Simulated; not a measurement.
# One crystal, many levels of theory: AsP (puckered monolayer)

Aim: the gap of AsP (puckered monolayer) at several levels of theory on one structure, with the time that each takes.

Main program and level: unnamed code; density functionals, hybrids and G0W0, plane waves, PAW.

Most raw output is cut from this account.

In doubt: masses and optical values from hybrid runs of this build are listed as unsure (step 8), which bears on the screening that GW takes from such a start.

## 1. Starting point

The cell holds 4 atoms: 2 P and 2 As. Cell: a = 4.368 Å, b = 3.507 Å, c = 28.000 Å, α = 90.0°, β = 90.0°, γ = 90.0°. Vacuum lies along c.

Structure file:

```cif
data_structure
_symmetry_space_group_name_H-M 'P 1'
_symmetry_Int_Tables_number 1
_cell_length_a 4.3684
_cell_length_b 3.5071
_cell_length_c 28.0000
_cell_angle_alpha 90.000
_cell_angle_beta 90.000
_cell_angle_gamma 90.000
_cell_volume 428.97
loop_
_atom_site_label
_atom_site_type_symbol
_atom_site_fract_x
_atom_site_fract_y
_atom_site_fract_z
_atom_site_occupancy
P1 P 0.05612 0.00000 0.53828 1
As2 As 0.41958 0.50000 0.54270 1
As3 As 0.58042 0.50000 0.45730 1
P4 P 0.94388 0.00000 0.46172 1
```

The structure was relaxed with PBEsol. The runs that relaxed it are not among those shown. The Coulomb interaction is cut off across the vacuum.

The logs state that the PAW files were generated under PBE.

## 2. PBEsol on the 4×6×1 mesh

Levels along a band path and on the mesh show where this functional puts the band edges.

This step: DFT, PBEsol, plane waves, PAW; PAW set soft_1.

File input.yaml:

```yaml
crystal:
  lattice:
    - [4.3684249849, 0.0, 0.0]
    - [0.0, 3.5070573248, 0.0]
    - [0.0, 0.0, 28.0]
  atoms:
    - { symbol: P, position: [0.0561186001, 0.0, 0.5382768935] }
    - { symbol: As, position: [0.4195760041, 0.5, 0.5427027093] }
    - { symbol: As, position: [0.5804239959, 0.5, 0.4572972907] }
    - { symbol: P, position: [0.9438813999, 0.0, 0.4617231065] }
  periodic: [true, true, false]
kpoints:
  mp_grid: { grid: [4, 6, 1] }
  band_path:
    path: [[0, 0, 0], [0.5, 0, 0], [0.5, 0.5, 0], [0, 0.5, 0], [0, 0, 0]]
    npoints: 10
hamiltonian:
  xc: pbesol
  pseudopotentials: { kind: paw, paw: { folder: soft_1 }, xc_functional: pbe }
scf:
  occupations: { method: fermi_dirac, width: 0.02 }
  n_extra_bands: 5
output:
  eigenvalues: true
  write_density: true
  write_potential: true
  elf: true
  volumetric_format: npy
```

Run with:

```sh
dft run input.yaml --threads 4 --pin off --max-ram 17510MiB --backend cpu --events-out ev --progress --plain --runs-dir out
```

Run time: 5.7 s. Hardware: 4 threads of Arm Neoverse V1, shared host; peak memory 0.74 GiB.

Numbers from this step:

```yaml
filled_bands: 20
gap: 0.3987 eV
valence_top_at: k = (0.350, 0.000, 0.000)
conduction_bottom_at: Γ
least_direct_gap: 0.6676 eV
cell_height: 28 Å
thickness_between_outer_atoms: 2.391 Å
ionisation_potential_top_face: 4.411 eV
electron_affinity_top_face: 4.013 eV
```

Over mesh and path the gap is 0.399 eV, from k = (0.350, 0.000, 0.000) to k = Γ. The least direct gap found is 0.668 eV, at k = Γ. The program's warnings for this run: xc potential rough in thin density.

## 3. PBEsol+SOC on the 6×8×1 mesh

This run has two-component orbitals with spin-orbit coupling.

This step: DFT, PBEsol with spin-orbit coupling, plane waves, PAW; PAW set soft_1.

input.yaml: that of step 2 with these lines changed.

```diff
@@ -12,3 +12,3 @@
 kpoints:
-  mp_grid: { grid: [4, 6, 1] }
+  mp_grid: { grid: [6, 8, 1] }
   band_path:
@@ -18,11 +18,10 @@
   xc: pbesol
-  pseudopotentials: { kind: paw, paw: { folder: soft_1 }, xc_functional: pbe }
+  pseudopotentials: { kind: paw_fr, paw: { folder: soft_1 }, xc_functional: pbe }
 scf:
   occupations: { method: fermi_dirac, width: 0.02 }
-  n_extra_bands: 5
+  n_extra_bands: 10
+magnetization:
+  noncollinear: true
+  spin_orbit: true
 output:
   eigenvalues: true
-  write_density: true
-  write_potential: true
-  elf: true
-  volumetric_format: npy
```

Run time: 69 s. Hardware: 4 threads; peak memory 1.7 GiB.

Numbers from this step:

| Item | Value |
| --- | --- |
| filled bands | 40 |
| gap | 0.3970 eV |
| valence top at | k = (0.350, 0.000, 0.000) |
| conduction bottom at | Γ |
| least direct gap | 0.6625 eV |
| cell height | 28 Å |
| thickness between outer atoms | 2.391 Å |
| ionisation potential (top face) | 4.423 eV |
| electron affinity (top face) | 4.026 eV |

Over mesh and path the gap is 0.397 eV, from k = (0.350, 0.000, 0.000) to k = Γ. The least direct gap found is 0.663 eV, at k = Γ. PBEsol+SOC against PBEsol: 0.397 − 0.399 = −0.002 eV. The runs also differ in mesh (4×6×1 and 6×8×1), so how much of this comes from spin-orbit coupling alone is not known.

## 4. r2SCAN on the 6×8×1 mesh

r2SCAN is a meta-GGA: it depends on the kinetic-energy density as well as on the density and its gradient.

This step: DFT, r2SCAN, plane waves, PAW; PAW set soft_1.

File input.yaml:

```yaml
crystal:
  lattice:
    - [4.3684249849, 0.0, 0.0]
    - [0.0, 3.5070573248, 0.0]
    - [0.0, 0.0, 28.0]
  atoms:
    - { symbol: P, position: [0.0561186001, 0.0, 0.5382768935] }
    - { symbol: As, position: [0.4195760041, 0.5, 0.5427027093] }
    - { symbol: As, position: [0.5804239959, 0.5, 0.4572972907] }
    - { symbol: P, position: [0.9438813999, 0.0, 0.4617231065] }
  periodic: [true, true, false]
kpoints:
  mp_grid: { grid: [6, 8, 1] }
  band_path:
    path:
      - [0.0, 0.0, 0.0]
      - [0.5, 0.0, 0.0]
      - [0.5, 0.5, 0.0]
      - [0.0, 0.5, 0.0]
      - [0.35, 0.0, 0.0]
    npoints: 1
hamiltonian:
  xc: r2scan
  pseudopotentials: { kind: paw, paw: { folder: soft_1 } }
scf:
  occupations: { method: fixed }
  n_extra_bands: 5
output:
  eigenvalues: true
  write_density: true
  write_potential: true
  elf: true
  volumetric_format: npy
```

Run time: 13 s. Hardware: 4 threads; peak memory 1.5 GiB.

This step gave:

| Item | Value |
| --- | --- |
| gap | 0.6085 eV |
| valence top at | k = (0.350, 0.000, 0.000) |
| conduction bottom at | Γ |
| least direct gap | 0.8792 eV |
| ionisation potential (top face) | 4.575 eV |
| electron affinity (top face) | 3.967 eV |

Over mesh and listed points the gap is 0.609 eV, from k = (0.350, 0.000, 0.000) to k = Γ. The least direct gap found is 0.879 eV, at k = Γ. On the 6×8×1 mesh alone the same run gives 0.648 eV, so that mesh misses an edge of r2SCAN: 0.648 − 0.609 = +0.039 eV. r2SCAN against PBEsol: 0.609 − 0.399 = +0.210 eV. The runs also differ in mesh (4×6×1 and 6×8×1) and plane-wave cutoff (420 eV and 500 eV), so how much of this comes from the functional alone is not known. The program's warnings for this run: xc potential rough in thin density.

## 5. HSE06 on the 4×4×1 mesh

HSE06 mixes in a quarter of exact exchange at short range.

This step: DFT, HSE06, plane waves, PAW; PAW set soft_1.

input.yaml: that of step 4 with these lines changed.

```diff
@@ -12,3 +12,3 @@
 kpoints:
-  mp_grid: { grid: [6, 8, 1] }
+  mp_grid: { grid: [4, 4, 1] }
   band_path:
@@ -22,3 +22,3 @@
 hamiltonian:
-  xc: r2scan
+  xc: hse06
   pseudopotentials: { kind: paw, paw: { folder: soft_1 } }
@@ -27,2 +27,3 @@
   n_extra_bands: 5
+  convergence: { dr2_threshold: 1.0e-10 }
 output:
```

Run time: 98 s. Hardware: 4 threads; peak memory 6.5 GiB; 6.2 min of CPU time.

Numbers from this step:

| Property | Result |
| --- | --- |
| gap | 0.9841 eV |
| valence top at | k = (0.350, 0.000, 0.000) |
| conduction bottom at | Γ |
| least direct gap | 1.329 eV |
| ionisation potential (top face) | 4.717 eV |
| electron affinity (top face) | 3.733 eV |
| exact-exchange fraction | 0.25 |

Over mesh and listed points the gap is 0.984 eV, from k = (0.350, 0.000, 0.000) to k = Γ. The least direct gap found is 1.329 eV, at k = Γ. On the 4×4×1 mesh alone the same run gives 1.329 eV, so that mesh misses an edge of HSE06: 1.329 − 0.984 = +0.345 eV. HSE06 against PBEsol: 0.984 − 0.399 = +0.585 eV. The runs also differ in mesh (4×6×1 and 4×4×1), so how much of this comes from the functional alone is not known. The program's warnings for this run: xc potential rough in thin density.

## 6. PBE0 on the 4×4×1 mesh

PBE0 mixes in a quarter of exact exchange at all distances.

This step: DFT, PBE0, plane waves, PAW; PAW set soft_1.

input.yaml: that of step 5 with these lines changed.

```diff
@@ -22,3 +22,3 @@
 hamiltonian:
-  xc: hse06
+  xc: pbe0
   pseudopotentials: { kind: paw, paw: { folder: soft_1 } }
@@ -27,8 +27,3 @@
   n_extra_bands: 5
-  convergence: { dr2_threshold: 1.0e-10 }
 output:
   eigenvalues: true
-  write_density: true
-  write_potential: true
-  elf: true
-  volumetric_format: npy
```

Wall time 89 s (4 threads); peak memory 6.5 GiB.

Numbers from this step:

| Property | Result |
| --- | --- |
| gap | 1.581 eV |
| valence top at | k = (0.350, 0.000, 0.000) |
| conduction bottom at | Γ |
| least direct gap | 2.014 eV |
| ionisation potential (top face) | 4.971 eV |
| electron affinity (top face) | 3.390 eV |
| exact-exchange fraction | 0.25 |

Over mesh and listed points the gap is 1.581 eV, from k = (0.350, 0.000, 0.000) to k = Γ. The least direct gap found is 2.014 eV, at k = Γ. On the 4×4×1 mesh alone the same run gives 2.014 eV, so that mesh misses an edge of PBE0: 2.014 − 1.581 = +0.433 eV. PBE0 against HSE06: 1.581 − 0.984 = +0.597 eV, with the same mesh, files and cutoff, and both edges at the same k points.

## 7. G0W0@PBEsol, 4×4×1 mesh, 831 empty bands, screening to 90 eV, PAW set soft_1 files

G0W0 replaces the xc potential by a self-energy built once from the orbitals of the start. Levels are corrected in the window of bands that the input names, at points of the mesh.

This step: G0W0 on PBEsol, plane waves, PAW; PAW set soft_1.

File input.yaml:

```yaml
crystal:
  lattice:
    - [4.3684249849, 0.0, 0.0]
    - [0.0, 3.5070573248, 0.0]
    - [0.0, 0.0, 28.0]
  atoms:
    - { symbol: P, position: [0.0561186001, 0.0, 0.5382768935] }
    - { symbol: As, position: [0.4195760041, 0.5, 0.5427027093] }
    - { symbol: As, position: [0.5804239959, 0.5, 0.4572972907] }
    - { symbol: P, position: [0.9438813999, 0.0, 0.4617231065] }
  periodic: [true, true, false]
kpoints:
  mp_grid: { grid: [4, 4, 1] }
hamiltonian:
  xc: pbesol
  pseudopotentials: { kind: paw, paw: { folder: soft_1 }, xc_functional: pbe }
scf:
  occupations: { method: fixed }
  convergence: { dr2_threshold: 1.0e-10 }
gw:
  n_empty_bands: 831
  ecut_chi: 90.0
  qp_bands: [v2, c2]
  qp_kpoints: band_edges
  screening: { model: contour_deformation }
```

Elapsed: 9.6 min, on 4 threads; peak memory 6.3 GiB; 36 min of CPU time.

This step gave:

```
bands summed                                    : 851
plane waves in the screening matrix             : 865
G0W0 gap over the corrected points              : 1.280 eV
k of the valence top                            : 0, 0, 0
k of the conduction bottom                      : 0, 0, 0
starting gap on the mesh                        : 0.6688 eV
Z at the valence top                            : 0.6595
Z at the conduction bottom                      : 0.6774
least direct G0W0 gap over the corrected points : 1.280 eV
```

Over 6 of 9 irreducible mesh points the G0W0 gap is 1.280 eV, direct, at k = Γ. The PBEsol gap of this run on the mesh is 0.669 eV. The two states that bound the G0W0 gap lie that far apart at the start, so the correction of the gap is 1.280 − 0.669 = +0.611 eV.

## 8. G0W0@HSE06, 4×4×1 mesh, 386 empty bands, screening to 54 eV, PAW set soft_1 files

This step: G0W0 on HSE06, plane waves, PAW; PAW set soft_1.

input.yaml, the sections that differ from step 7:

```yaml
hamiltonian:
  xc: hse06
  pseudopotentials: { kind: paw, paw: { folder: soft_1 } }
scf:
  occupations: { method: fixed }
gw:
  n_empty_bands: 386
  ecut_chi: 54.0
  qp_bands: [v2, c2]
  qp_kpoints: band_edges
  screening: { model: contour_deformation }
# crystal, kpoints: as in step 7
```

The job ended after 10 min (4 threads; peak memory 6.5 GiB; 39 min of CPU time).

This step gave:

```
bands summed                                    : 406
plane waves in the screening matrix             : 385
G0W0 gap over the corrected points              : 1.722 eV
k of the valence top                            : 0, 0, 0
k of the conduction bottom                      : 0, 0, 0
starting gap on the mesh                        : 1.329 eV
Z at the valence top                            : 0.7503
Z at the conduction bottom                      : 0.7679
least direct G0W0 gap over the corrected points : 1.722 eV
```

Over 6 of 9 irreducible mesh points the G0W0 gap is 1.722 eV, direct, at k = Γ. The HSE06 gap of this run on the mesh is 1.329 eV. The two states that bound the G0W0 gap lie that far apart at the start, so the correction of the gap is 1.722 − 1.329 = +0.393 eV. G0W0@HSE06 against G0W0@PBEsol with 406 bands (a further run, in the table below): 1.722 − 1.170 = +0.552 eV, with the same mesh, files and cutoffs, and both edges at the same k points.

## 9. The ladder

Each gap is the least one over the points named; times are wall times on shared hosts, not benchmarks. A G0W0 time includes the run's own self-consistent start. Runs with listed points see these and the mesh alone, so an edge that moves elsewhere is missed. Rows marked * are further runs, not shown as steps, whose inputs differ from the G0W0 step on the same start in the columns given; solver thresholds can differ too. Rows marked ? have an edge level that the program doubts.

```
        level   mesh       files, cutoff  bands summed, screening                            points  gap (eV)            valence top  conduction bottom  least direct gap (eV)     time
       PBEsol  4×6×1  soft_1 PAW, 420 eV                        -                     mesh and path     0.399  (0.350, 0.000, 0.000)                  Γ                  0.668    5.7 s
   PBEsol+SOC  6×8×1  soft_1 PAW, 420 eV                        -                     mesh and path     0.397  (0.350, 0.000, 0.000)                  Γ                  0.663     69 s
       r2SCAN  6×8×1  soft_1 PAW, 500 eV                        -            mesh and listed points     0.609  (0.350, 0.000, 0.000)                  Γ                  0.879     13 s
        HSE06  4×4×1  soft_1 PAW, 420 eV                        -            mesh and listed points     0.984  (0.350, 0.000, 0.000)                  Γ                  1.329     98 s
         PBE0  4×4×1  soft_1 PAW, 420 eV                        -            mesh and listed points     1.581  (0.350, 0.000, 0.000)                  Γ                  2.014     89 s
G0W0@PBEsol*?  4×4×1  soft_1 PAW, 420 eV               156, 27 eV    6 of 9 irreducible mesh points     0.996                      Γ                  Γ                  0.996     29 s
 G0W0@PBEsol*  4×4×1  soft_1 PAW, 420 eV               406, 54 eV    6 of 9 irreducible mesh points     1.170                      Γ                  Γ                  1.170  2.1 min
  G0W0@PBEsol  4×4×1  soft_1 PAW, 420 eV               851, 90 eV    6 of 9 irreducible mesh points     1.280                      Γ                  Γ                  1.280  9.6 min
 G0W0@PBEsol*  6×8×1  soft_1 PAW, 420 eV               406, 54 eV  10 of 20 irreducible mesh points     0.971  (0.333, 0.000, 0.000)                  Γ                  1.244  7.2 min
 G0W0@PBEsol*  2×2×1  soft_1 PAW, 420 eV               406, 54 eV     all 4 irreducible mesh points     0.487                      Γ                  Γ                  0.487     40 s
   G0W0@HSE06  4×4×1  soft_1 PAW, 420 eV               406, 54 eV    6 of 9 irreducible mesh points     1.722                      Γ                  Γ                  1.722   10 min
```

## 10. Results

```json
{"PBEsol, over mesh and path": "0.399 eV", "PBEsol+SOC, over mesh and path": "0.397 eV", "r2SCAN, over mesh and listed points": "0.609 eV", "HSE06, over mesh and listed points": "0.984 eV", "PBE0, over mesh and listed points": "1.581 eV", "G0W0@PBEsol (851 bands, 4×4×1), over 6 of 9 irreducible mesh points": "1.280 eV", "G0W0@HSE06, over 6 of 9 irreducible mesh points": "1.722 eV", "known limits": "finite bands, screening cutoff and k mesh; no spin-orbit coupling in G0W0; screening cutoff under 40 eV in some runs; crude mesh"}
```

In words: The rows run from 0.397 eV (PBEsol+SOC) to 1.722 eV (G0W0@HSE06). They differ in mesh, plane-wave cutoff, bands and screening cutoff of G0W0 and the points over which the gap was sought as well as in level, so only pairs that share these are like for like. PBE0 against HSE06: 1.581 − 0.984 = +0.597 eV, with the same mesh, files and cutoff, and both edges at the same k points. G0W0@HSE06 against G0W0@PBEsol with 406 bands: 1.722 − 1.170 = +0.552 eV, with the same mesh, files and cutoffs, and both edges at the same k points. G0W0@PBEsol (851 bands, 4×4×1) moves the gap of its own start on the mesh by 1.280 − 0.669 = +0.611 eV, between the same two levels. Over mesh and path, PBEsol puts the valence top at k = (0.350, 0.000, 0.000), where no G0W0 correction was computed. The G0W0 gap over the whole zone is therefore not known from this run; at its settings it can only be equal to or under the 1.280 eV found, and no correction is carried over from another point. For the start itself the gap is 0.399 eV over mesh and path and 0.669 eV on the mesh of the G0W0 run, in runs that differ in mesh (4×6×1 and 4×4×1). G0W0@HSE06 moves the gap of its own start on the mesh by 1.722 − 1.329 = +0.393 eV, between the same two levels. Over mesh and listed points, HSE06 puts the valence top at k = (0.350, 0.000, 0.000), where no G0W0 correction was computed. The G0W0 gap over the whole zone is therefore not known from this run; at its settings it can only be equal to or under the 1.722 eV found, and no correction is carried over from another point. For the start itself the gap is 0.984 eV over mesh and listed points and 1.329 eV on the mesh of the G0W0 run. What spin-orbit coupling does to the G0W0 levels was not computed, so no sum with the G0W0 gap is formed. For G0W0@PBEsol: from 156 bands and 27 eV to 851 bands and 90 eV the gap moves by 1.280 − 0.996 = +0.284 eV (rung by rung 0.996, 1.170, 1.280 eV); bands and screening cutoff rise together, so their parts are not told apart. An edge row is in doubt in the run with 156 bands, so no limit is drawn and it is not known. The other G0W0 rows are shown at one basis each (406 bands), so their distance from the limit is not known here. With the 6×8×1 mesh in place of the 4×4×1 mesh and all else as in the G0W0@PBEsol row with 406 bands, the gap differs by 0.971 − 1.170 = −0.199 eV, and that of the start by 0.444 − 0.669 = −0.225 eV; an edge lies at another k point, so this need not be the shift of one pair of states. With the 2×2×1 mesh in place of the 4×4×1 mesh and all else as in the G0W0@PBEsol row with 406 bands, the gap differs by 0.487 − 1.170 = −0.683 eV, and that of the start by 0.636 − 0.669 = −0.033 eV. The G0W0 runs are scalar-relativistic. G0W0 is shown with one set of atomic data (soft_1 PAW), so the error from the files is not known here. A screening cutoff under 40 eV is crude: G0W0@PBEsol with 156 bands at 27 eV. The 2×2×1 mesh is crude for this cell: the images of its supercell lie only 7 Å apart. Failed or unusable runs of this series, left out of the table: G0W0@PBEsol (4×4×1 mesh, soft_1 PAW files, 420 eV, 1527 empty bands) reached its time limit after 25 min.

[Paths, hosts, dates, memory and timing lines, banners, echoed tables and standing remarks are left out of the program output.]

[Logs are printed without paths, hosts, clocks, repeated set-up lines and the standing remarks that a program may print on its own settings, such as how far it seeks lower states.]

[Runs of the session that timed out or met a known fault of the program may be left out.]

[Cells called generated may have been cut or substituted from an entry of the Crystallography Open Database or the Materials Project.]

[Hosts, paths, dates, database ids (printed as entryN), source tags and the programs' standing remarks are cut or masked in the printed files.]
